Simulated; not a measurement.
# Scatterers in a linear Ir chain, part 4 of 6

Which defect blocks the current most, and in which spin?

DFT PBEsol, plane waves, PAW; relaxation of a chain's period (the session's first sound run).

So far, conductance of the junction (G₀): step 5 (transmission, 14 atoms, defect CN placed at the side, top …) 2.22. Also absolute moment (μB): step 2 (relaxation of atoms and period) 0.632; step 3 (channels of the lead, other starting moments, k-mesh 1×1×36) 0.651.

## Step 7: Relaxing the junction, 14 atoms, defect CO set into the chain

This step: DFT PBEsol, plane waves, PAW; relaxation of a junction in a chain, ends held.

System of this step: linear Ir chain, CO set into the chain. The cell holds 14 atoms: 12 Ir, 1 C and 1 O. Its edges and angles: a = 7.500 Å, b = 7.500 Å, c = 29.816 Å, α = 90.0°, β = 90.0°, γ = 90.0°. Regions: held atoms, 7 atoms (7 Ir); free atoms, 7 atoms (5 Ir, 1 C and 1 O). Vacuum lies along a and b. The structure's axis is c.

7 atoms at the defect are free to relax, while 7 stay where the perfect chain has them, so that the ends still repeat as a lead.

Contents of input.yaml:

```yaml
crystal:
  lattice:
    - [7.5, 0.0, 0.0]
    - [0.0, 7.5, 0.0]
    - [0.0, 0.0, 29.8158947003]
  atoms:
    - { symbol: Ir, position: [0.5, 0.5, 0.0], spin: 0.44 }
    - { symbol: Ir, position: [0.5, 0.5, 0.07577193], spin: 0.44 }
    - { symbol: Ir, position: [0.5, 0.5, 0.15154386], spin: 0.44 }
    - { symbol: Ir, position: [0.5, 0.5, 0.227315791], spin: 0.44 }
    - { symbol: Ir, position: [0.5, 0.5, 0.303087721], spin: 0.44 }
    - { symbol: Ir, position: [0.5, 0.5, 0.378859651], spin: 0.44 }
    - { symbol: Ir, position: [0.5, 0.5, 0.454631581], spin: 0.44 }
    - { symbol: Ir, position: [0.5, 0.5, 0.621140349], spin: 0.44 }
    - { symbol: Ir, position: [0.5, 0.5, 0.696912279], spin: 0.44 }
    - { symbol: Ir, position: [0.5, 0.5, 0.772684209], spin: 0.44 }
    - { symbol: Ir, position: [0.5, 0.5, 0.84845614], spin: 0.44 }
    - { symbol: Ir, position: [0.5, 0.5, 0.92422807], spin: 0.44 }
    - { symbol: C, position: [0.5, 0.5, 0.523772555] }
    - { symbol: O, position: [0.5, 0.5, 0.56737346], spin: 0.3 }
magnetization:
  spin_polarized: true
kpoints:
  mp_grid: { grid: [1, 1, 3] }
scf:
  occupations: { method: fermi_dirac, width: 0.05 }
hamiltonian:
  xc: pbesol
relax:
  constraints: [{ sites: [0, 1, 2, 3, 9, 10, 11] }]
  f_tol: 0.03
  max_steps: 40
```

Run with:

```
$ dft run input.yaml --threads 4 --pin off --max-ram 8192MiB --backend cpu --events-out ev --progress --plain --runs-dir out
```

Numbers of over 12 decimals in the logs are rounded to 6 here.

What it wrote:

```text
[...]
Crystal: 14 atoms, lattice volume = 1677.144 Å³
Basis set: ecut = 420 eV, 32819 PW (Γ), exchange–correlation on 108×108×400 points (8 copies of the dense FFT grid, shifted against one another)
Bands: 132, of which v1, the nominal top of the filled ones, is band 107 counted from 1 (106 counted from 0)
Symmetry: 8 space group operations
[...]
k-points: 2 of 3 (time reversal used)
[...]
Starting moments: Σ|m| = 5.58 μB on 13 of 14 sites
[...]
SCF iter  12: F=-142338.588674 eV  HF=-142338.588680 eV  |F-HF|=5.30e-6  |Δ(HF+E_count)|=   2.41e-6  Δρ=1.07e-5 (↑5.25e-6 ↓1.07e-5)  dr2=6.16e-6  dr2_m=5.33e-7  M=7.564 μB ∫|m|=7.797 μB  ethr=1.02e-9  ⟨swp⟩=1.5  Hψ=1563  notcnv=0
SCF 1 converged in 12 iterations: F = -142338.588674 eV  dr2 = 6.16e-6
[...]
relax step   1: F+E_penalty+E_count = -142338.58867427 eV  Δ(F+E_penalty+E_count) = +0.000e0 eV  max|allowed force component| = 1.754e1 eV/Å  Δτ_max = 0.0000 Å  (12 SCF iters, dr2 threshold 2.25e-5 eV, accepted)
[...]
SCF iter   9: F=-142340.631538 eV  HF=-142340.631553 eV  |F-HF|=1.51e-5  |Δ(HF+E_count)|=   2.85e-7  Δρ=2.19e-5 (↑5.55e-6 ↓2.19e-5)  dr2=1.75e-5  dr2_m=2.42e-6  M=7.569 μB ∫|m|=7.770 μB  ethr=2.22e-8  ⟨swp⟩=2.0  Hψ=1443  notcnv=0
SCF 2 converged in 9 iterations: F = -142340.631538 eV  dr2 = 1.75e-5
[...]
relax step   2: F+E_penalty+E_count = -142340.63153812 eV  Δ(F+E_penalty+E_count) = -2.043e0 eV  max|allowed force component| = 7.503e0 eV/Å  Δτ_max = 0.1902 Å  (9 SCF iters, dr2 threshold 1.00e-4 eV, accepted)
SCF iter   1: F=—  HF=-142341.397653 eV  |F-HF|=—  |Δ(HF+E_count)|=         —  Δρ=2.56e-3 (↑2.26e-3 ↓2.56e-3)  dr2=4.07e-1  dr2_m=1.19e-2  M=7.603 μB ∫|m|=7.799 μB  β_m=0.30  ethr=1.13e-3  ⟨swp⟩=4.2  Hψ=1107  notcnv=0  defer=33
[...]
SCF iter   8: F=-142341.333460 eV  HF=-142341.333542 eV  |F-HF|=8.21e-5  |Δ(HF+E_count)|=   9.66e-6  Δρ=3.47e-5 (↑9.71e-6 ↓3.47e-5)  dr2=8.86e-5  dr2_m=5.20e-6  M=7.572 μB ∫|m|=7.782 μB  ethr=5.48e-9  ⟨swp⟩=1.5  Hψ=1437  notcnv=0
SCF 3 converged in 8 iterations: F = -142341.333460 eV  dr2 = 8.86e-5
relax step   3: F+E_penalty+E_count = -142341.33346043 eV  Δ(F+E_penalty+E_count) = -7.019e-1 eV  max|allowed force component| = 1.916e0 eV/Å  Δτ_max = 0.0961 Å  (8 SCF iters, dr2 threshold 1.00e-4 eV, accepted)
[...]
relax step   4: F+E_penalty+E_count = -142341.24656164 eV  Δ(F+E_penalty+E_count) = +8.690e-2 eV  max|allowed force component| = 3.193e0 eV/Å  Δτ_max = 0.1892 Å  (8 SCF iters, dr2 threshold 1.00e-4 eV, rejected (line search))
[...]
relax step   5: F+E_penalty+E_count = -142341.44091887 eV  Δ(F+E_penalty+E_count) = -1.075e-1 eV  max|allowed force component| = 1.863e-1 eV/Å  Δτ_max = 0.0579 Å  (13 SCF iters, accepted)
[...]
relax step   6: F+E_penalty+E_count = -142341.44288821 eV  Δ(F+E_penalty+E_count) = -1.969e-3 eV  max|allowed force component| = 4.816e-2 eV/Å  Δτ_max = 0.0268 Å  (9 SCF iters, dr2 threshold 2.17e-6 eV, accepted)
SCF iter   1: F=—  HF=-142341.445856 eV  |F-HF|=—  |Δ(HF+E_count)|=         —  Δρ=2.34e-4 (↑2.34e-4 ↓1.95e-4)  dr2=1.61e-3  dr2_m=1.11e-4  M=7.561 μB ∫|m|=7.768 μB  β_m=0.65  ethr=7.89e-6  ⟨swp⟩=2.5  Hψ=945  notcnv=0  defer=33
[...]
SCF iter  10: F=-142341.443372 eV  HF=-142341.443372 eV  |F-HF|=1.41e-8  |Δ(HF+E_count)|=   2.36e-9  Δρ=5.10e-7 (↑1.72e-7 ↓5.10e-7)  dr2=1.62e-8  dr2_m=1.29e-9  M=7.558 μB ∫|m|=7.765 μB  ethr=5.79e-12  ⟨swp⟩=1.8  Hψ=1358  notcnv=0
SCF 7 converged in 10 iterations: F = -142341.443372 eV  dr2 = 1.62e-8
relax step   7: F+E_penalty+E_count = -142341.44337246 eV  Δ(F+E_penalty+E_count) = -4.843e-4 eV  max|allowed force component| = 1.090e-2 eV/Å  Δτ_max = 0.0086 Å  (10 SCF iters, accepted)
[...]
SCF converged after 10 iterations
Magnetization: 7.5583 μB (110.7792 up, 103.2208 down)
Absolute magnetization: 7.7550 μB (∫|ρ↑−ρ↓|, with the PAW one-centre terms)
[...]
Per-site moments (μB) at R_I (Å): [(0.283771, 0.931923), (0.425823, 0.931923), (0.573121, 0.931923), (0.336211, 0.913167), (0.272957, 0.913167), (0.592448, 0.918252), (0.439281, 0.744279), (0.399389, 0.852267), (0.332244, 0.904733), (0.327702, 0.910626), (0.547566, 0.931923), (0.471771, 0.931923), (-0.010178, 0.490962), (-0.00106449, 0.490962)]
Free energy (F): -142341.443372 eV
[...]
Internal energy: -142341.229830 eV  (E = F + TS)
E sigma→0 (E₀):  -142341.336601 eV
Entropy (-TS):   -0.213542 eV (-15.253 meV/atom)
Fermi energy:    -2.508001 eV
[...]
--- Forces (eV/Å), atoms counted from 1 ---
  atom   1  Ir    -0.00000000    -0.00000000    -0.04466980
  atom   2  Ir    -0.00000000     0.00000000    -0.93908158
  atom   3  Ir     0.00000000    -0.00000000     0.00473631
  atom   4  Ir     0.00000000     0.00000000     0.29300679
  atom   5  Ir    -0.00000000    -0.00000000    -0.00417806
  atom   6  Ir     0.00000000     0.00000000     0.00792602
  atom   7  Ir     0.00000000    -0.00000000     0.00423906
  atom   8  Ir    -0.00000000     0.00000000    -0.00495528
  atom   9  Ir     0.00000000    -0.00000000     0.01090208
  atom  10  Ir    -0.00000000     0.00000000    -0.50552902
  atom  11  Ir     0.00000000     0.00000000     0.18105383
  atom  12  Ir     0.00000000     0.00000000     1.00348062
  atom  13  C     -0.00000000     0.00000000    -0.00427979
  atom  14  O     -0.00000000    -0.00000000    -0.00264937
  max |Σ_I F_I| component: 1.81e-6 eV/Å
--- Relaxed structure (7 steps of the walk, 6 accepted, 0 SCFs on fresh bases) ---
  F+E_penalty+E_count = -142341.44337246 eV   max|allowed force component| = 1.090e-2 eV/Å
  atoms:
    - { symbol: Ir, position: [0.5, 0.5, 0.0] }
    - { symbol: Ir, position: [0.5, 0.5, 0.075772] }
    - { symbol: Ir, position: [0.5, 0.5, 0.151544] }
    - { symbol: Ir, position: [0.5, 0.5, 0.227316] }
    - { symbol: Ir, position: [0.5, 0.5, 0.301563] }
    - { symbol: Ir, position: [0.5, 0.5, 0.376223] }
    - { symbol: Ir, position: [0.5, 0.5, 0.455354] }
    - { symbol: Ir, position: [0.5, 0.5, 0.625083] }
    - { symbol: Ir, position: [0.5, 0.5, 0.698644] }
    - { symbol: Ir, position: [0.5, 0.5, 0.772684] }
    - { symbol: Ir, position: [0.5, 0.5, 0.848456] }
    - { symbol: Ir, position: [0.5, 0.5, 0.924228] }
    - { symbol: C, position: [0.5, 0.5, 0.515869] }
    - { symbol: O, position: [0.5, 0.5, 0.555787] }
```

It took 4.6 min on 4 threads of Arm Neoverse V1, shared host; peak memory 3.5 GiB; 14 min of CPU time.

Step by step:

```
step  energy less that of the first step (eV)  largest force component (eV/Å)
   1                                   0.0000                         17.5394
   2                                  -2.0429                          7.5028
   3                                  -2.7448                          1.9161
   4                                  -2.6579                          3.1927
   5                                  -2.8522                          0.1863
   6                                  -2.8542                          0.0482
   7                                  -2.8547                          0.0109
```

Relaxation step 4 was tried and not accepted.

The run keeps the 8 symmetry operations that it works with, so distortions that break them were not tested.

The atoms that moved most (Å):

```
atom     dx     dy      dz  length
 O14  0.000  0.000  -0.345   0.345
 C13  0.000  0.000  -0.236   0.236
 Ir8  0.000  0.000   0.118   0.118
 Ir6  0.000  0.000  -0.079   0.079
 Ir9  0.000  0.000   0.052   0.052
 Ir5  0.000  0.000  -0.045   0.045
 Ir7  0.000  0.000   0.022   0.022
```

The relaxed structure:

```cif
data_structure
_symmetry_space_group_name_H-M 'P 1'
_symmetry_Int_Tables_number 1
_cell_length_a 7.5000
_cell_length_b 7.5000
_cell_length_c 29.8159
_cell_angle_alpha 90.000
_cell_angle_beta 90.000
_cell_angle_gamma 90.000
_cell_volume 1677.14
loop_
_atom_site_label
_atom_site_type_symbol
_atom_site_fract_x
_atom_site_fract_y
_atom_site_fract_z
_atom_site_occupancy
Ir1 Ir 0.50000 0.50000 0.00000 1
Ir2 Ir 0.50000 0.50000 0.07577 1
Ir3 Ir 0.50000 0.50000 0.15154 1
Ir4 Ir 0.50000 0.50000 0.22732 1
Ir5 Ir 0.50000 0.50000 0.30156 1
Ir6 Ir 0.50000 0.50000 0.37622 1
Ir7 Ir 0.50000 0.50000 0.45535 1
Ir8 Ir 0.50000 0.50000 0.62508 1
Ir9 Ir 0.50000 0.50000 0.69864 1
Ir10 Ir 0.50000 0.50000 0.77268 1
Ir11 Ir 0.50000 0.50000 0.84846 1
Ir12 Ir 0.50000 0.50000 0.92423 1
C13 C 0.50000 0.50000 0.51587 1
O14 O 0.50000 0.50000 0.55579 1
```

Numbers from this step:

```
energy at zero smearing : -142341.3366 eV
total moment            : 7.558 μB
absolute moment         : 7.755 μB
```

Site moment by atom:

```
atom  site moment (μB)
 Ir1             0.284
 Ir2             0.426
 Ir3             0.573
 Ir4             0.336
 Ir5             0.273
 Ir6             0.592
 Ir7             0.439
 Ir8             0.399
 Ir9             0.332
Ir10             0.328
Ir11             0.548
Ir12             0.472
 C13            -0.010
 O14            -0.001
```

The largest force component on a free atom ends at 0.011 eV/Å, under the limit of 0.03. C ends nearest to O at 1.19 Å and Ir at 1.80 Å.

## Step 8: Transmission, 14 atoms, defect CO set into the chain

This step: DFT PBEsol, plane waves, PAW; transmission of a junction in a chain.

The transmission is computed for this geometry in the same way.

Contents of input.yaml:

```yaml
crystal:
  lattice:
    - [7.5, 0.0, 0.0]
    - [0.0, 7.5, 0.0]
    - [0.0, 0.0, 29.8158947003]
  atoms:
    - { symbol: Ir, position: [0.5, 0.5, 0.0], spin: 0.44 }
    - { symbol: Ir, position: [0.5, 0.5, 0.07577193], spin: 0.44 }
    - { symbol: Ir, position: [0.5, 0.5, 0.15154386], spin: 0.44 }
    - { symbol: Ir, position: [0.5, 0.5, 0.227315791], spin: 0.44 }
    - { symbol: Ir, position: [0.5, 0.5, 0.3015627193], spin: 0.27 }
    - { symbol: Ir, position: [0.5, 0.5, 0.3762230862], spin: 0.59 }
    - { symbol: Ir, position: [0.5, 0.5, 0.4553535615], spin: 0.44 }
    - { symbol: Ir, position: [0.5, 0.5, 0.6250827036], spin: 0.4 }
    - { symbol: Ir, position: [0.5, 0.5, 0.6986439068], spin: 0.33 }
    - { symbol: Ir, position: [0.5, 0.5, 0.772684209], spin: 0.44 }
    - { symbol: Ir, position: [0.5, 0.5, 0.84845614], spin: 0.44 }
    - { symbol: Ir, position: [0.5, 0.5, 0.92422807], spin: 0.44 }
    - { symbol: C, position: [0.5, 0.5, 0.5158686992] }
    - { symbol: O, position: [0.5, 0.5, 0.5557873495] }
magnetization:
  spin_polarized: true
kpoints:
  mp_grid: { grid: [1, 1, 5] }
scf:
  occupations: { method: fermi_dirac, width: 0.05 }
hamiltonian:
  xc: pbesol
output:
  transmission:
    e_range: [-2, 2]
    de: 0.035
    kmesh: [1, 1]
    reduced_basis: true
    leads: [[11, 0]]
  dos: { projected: true, e_range: [-4, 3] }
  write_potential: true
  write_density: true
  volumetric_format: npy
```

What it wrote:

```text
[...]
Crystal: 14 atoms, lattice volume = 1677.144 Å³
Basis set: ecut = 420 eV, 32819 PW (Γ)
Bands: 132, of which v1, the nominal top of the filled ones, is band 107 counted from 1 (106 counted from 0)
Symmetry: 8 space group operations
[...]
k-points: 3 of 5 (time reversal used)
[...]
Starting moments: Σ|m| = 5.11 μB on 12 of 14 sites
[...]
SCF iter   1: F=—  HF=-142335.973294 eV  |F-HF|=—  |Δ(HF+E_count)|=         —  Δρ=1.38e-2 (↑1.38e-2 ↓1.04e-2)  dr2=7.22e0  dr2_m=6.02e-1  M=6.482 μB ∫|m|=6.600 μB  β_m=0.30  ethr=3.10e-3  ⟨swp⟩=6.7  Hψ=3013  notcnv=0  defer=8
[...]
SCF iter  15: F=-142341.443525 eV  HF=-142341.443525 eV  |F-HF|=3.56e-8  |Δ(HF+E_count)|=   1.34e-9  Δρ=6.33e-7 (↑2.97e-7 ↓6.33e-7)  dr2=3.92e-8  dr2_m=1.49e-9  M=7.546 μB ∫|m|=7.755 μB  ethr=1.42e-11  ⟨swp⟩=10.5  Hψ=3111  notcnv=0
SCF 1 converged in 15 iterations: F = -142341.443525 eV  dr2 = 3.92e-8
[...]
transmission: 74 of 444 steps passed
transmission: 111 of 444 steps passed
[...]
transmission: 444 of 444 steps passed
[...]
SCF converged after 15 iterations
Magnetization: 7.5462 μB (110.7731 up, 103.2269 down)
Absolute magnetization: 7.7445 μB (∫|ρ↑−ρ↓|, with the PAW one-centre terms)
[...]
Per-site moments (μB) at R_I (Å): [(0.286155, 0.931923), (0.424144, 0.931923), (0.570019, 0.931923), (0.337657, 0.913167), (0.273568, 0.913167), (0.589176, 0.918252), (0.438426, 0.744279), (0.397481, 0.852267), (0.333708, 0.904733), (0.328533, 0.910626), (0.544468, 0.931923), (0.470918, 0.931923), (-0.010103, 0.490962), (-0.00186199, 0.490962)]
Free energy (F): -142341.443525 eV
[...]
Internal energy: -142341.230754 eV  (E = F + TS)
E sigma→0 (E₀):  -142341.337140 eV
Entropy (-TS):   -0.212770 eV (-15.198 meV/atom)
Fermi energy:    -2.509342 eV
[...]
--- Band table (eV; the first three rows and the last of 6) ---
  k-point 0 ↑: bands = [... 103 lower, -2.8425, -2.8425, -2.8212, -2.8180, -2.8180, -2.7662, -2.7659, -2.5106, ... 21 higher]
  k-point 1 ↑: bands = [... 103 lower, -2.9098, -2.9098, -2.8423, -2.8422, -2.8189, -2.7662, -2.7660, -2.5640, ... 21 higher]
  k-point 2 ↑: bands = [... 103 lower, -2.9548, -2.9545, -2.8420, -2.8419, -2.8178, -2.7663, -2.7661, -2.6458, ... 21 higher]
  k-point 2 ↓: bands = [... 103 lower, -2.5529, -2.4314, -2.4271, -2.3131, -2.3105, -2.2391, -2.2388, -2.2370, ... 21 higher]
--- Transmission ---
  basis      : 497 plane waves across, 37 finite elements along
  points     : 1, standing for a mesh of 1 x 1
[...]
filled         : 10.9 meV over the level at which it is neutral
    channels       : 4.000000e0 up, 6.000000e0 down
[...]
junction   : crystal 0 to crystal 0, 0.43 to 27.99 Å
    transmission   : 5.132377e-1 up, 6.775390e-1 down
[...]
conductance    : 8.2044e13 S/m² at 300 K (8.2046e13 on every other energy)
[...]
resistance     : 1.0731e-2 Ω µm² beyond half of each lead's own
```

It took 2.6 min on 4 threads; peak memory 4.6 GiB.

Numbers from this step:

```yaml
energy_at_zero_smearing: -142341.3371 eV
total_moment: 7.546 μB
absolute_moment: 7.745 μB
transmission_at_the_energy_nearest_the_fermi_level_spin_up: 0.5132
transmission_at_the_energy_nearest_the_fermi_level_spin_down: 0.6775
step_of_the_lead_s_hamiltonian: 77.3 meV
conductance_of_the_junction: 0.5956 G₀
```

Transmission against energy, zero at the Fermi level:

```
energy (eV)  spin up  spin down
     -2.000    0.777      0.804
     -1.895    0.776      0.803
     -1.790    0.769      0.804
     -1.685    0.759      0.801
     -1.615    0.751      0.796
     -1.510    0.736      0.781
     -1.405    0.719      0.758
     -1.300    0.700      0.730
     -1.195    0.680      0.700
     -1.090    0.660      0.671
     -0.985    0.643      0.646
     -0.915    0.633      0.632
     -0.810    0.621      0.616
     -0.705    0.613      0.608
     -0.600    0.604      0.608
     -0.495    0.594      0.614
     -0.390    0.578      0.626
     -0.285    0.557      0.640
     -0.215    0.543      0.649
     -0.110    0.526      0.663
     -0.005    0.513      0.678
      0.100    0.506      0.690
      0.205    0.503      0.697
      0.310    0.504      0.702
      0.380    0.507      0.703
      0.415    0.509      0.702
      0.485    0.514      0.699
      0.590    0.525      0.687
      0.695    0.537      0.667
      0.800    0.548      0.644
      0.905    0.561      0.624
      1.010    0.580      0.611
      1.115    0.601      0.608
      1.185    0.615      0.596
      1.290    0.636      0.607
      1.395    0.655      0.625
      1.500    0.669      0.651
      1.570    0.672      0.673
      1.605    0.672      0.684
      1.710    0.657      0.722
      1.815    0.614      0.758
      1.885    0.562      0.777
```

Open channels of the lead against energy, zero at the Fermi level:

```
energy (eV)  spin up  spin down
     -2.000        4          4
     -1.895        4          4
     -1.790        4          4
     -1.685        6          4
     -1.615        6          4
     -1.510        6          4
     -1.405        6          6
     -1.300        6          6
     -1.195        6          6
     -1.090        6          6
     -0.985        6          6
     -0.915        6          6
     -0.810        6          6
     -0.705        6          6
     -0.600        6          6
     -0.495        6          6
     -0.390        6          6
     -0.285        6          6
     -0.215        6          6
     -0.110        4          6
     -0.005        4          6
      0.100        4          6
      0.205        4          6
      0.310        4          4
      0.415        4          4
      0.485        4          4
      0.590        4          4
      0.695        4          4
      0.800        4          4
      0.905        3          4
      1.010        3          4
      1.115        3          4
      1.185        3          3
      1.290        3          3
      1.395        3          3
      1.500        3          3
      1.605        3          3
      1.710        3          3
      1.815        3          3
      1.885        3          3
```

Projected DOS an atom over height of the atomic layer and energy from the Fermi level. Layers: Ir Ir Ir Ir Ir Ir Ir C O Ir Ir Ir Ir Ir (hydrogen named only where alone); broadened by a Gaussian of 0.15 eV, since few k-points sample the long cell.

Ten even steps from '0' (0.04 states/eV) to '9' (4.34 states/eV), each cell a mean:
```
12222000021220
12233100022321
11112100011111
32123300023212
43334420034334
44534550064345
55655470094465
67667670095676
56554790083555
65653690082665
96766670073676
76676740058675
45645630037547
46657630047747
24344320034534
22222130022322
10101030010111
11010120010020
11020220011020
11210310011031
11310300012032
00100100000011
```
Columns: height of the atomic layer (Å) from 0 to 27.6 (not evenly spaced); rows upwards: energy from the Fermi level (eV) from -3.98 to 1.47.

The conductance is 0.596 G₀, with 4 spin-up and 6 spin-down channels open in the lead. The lead's Hamiltonian steps by 77.3 meV, which the program calls too much for a lead.

(Part 4 of 6 ends here.)

[Logs are printed without paths, hosts, clocks, repeated set-up lines and the standing remarks that a program may print on its own settings, such as how far it seeks lower states.]

[Hosts, paths, dates, database ids (printed as entryN), source tags and the programs' standing remarks are cut or masked in the printed files.]
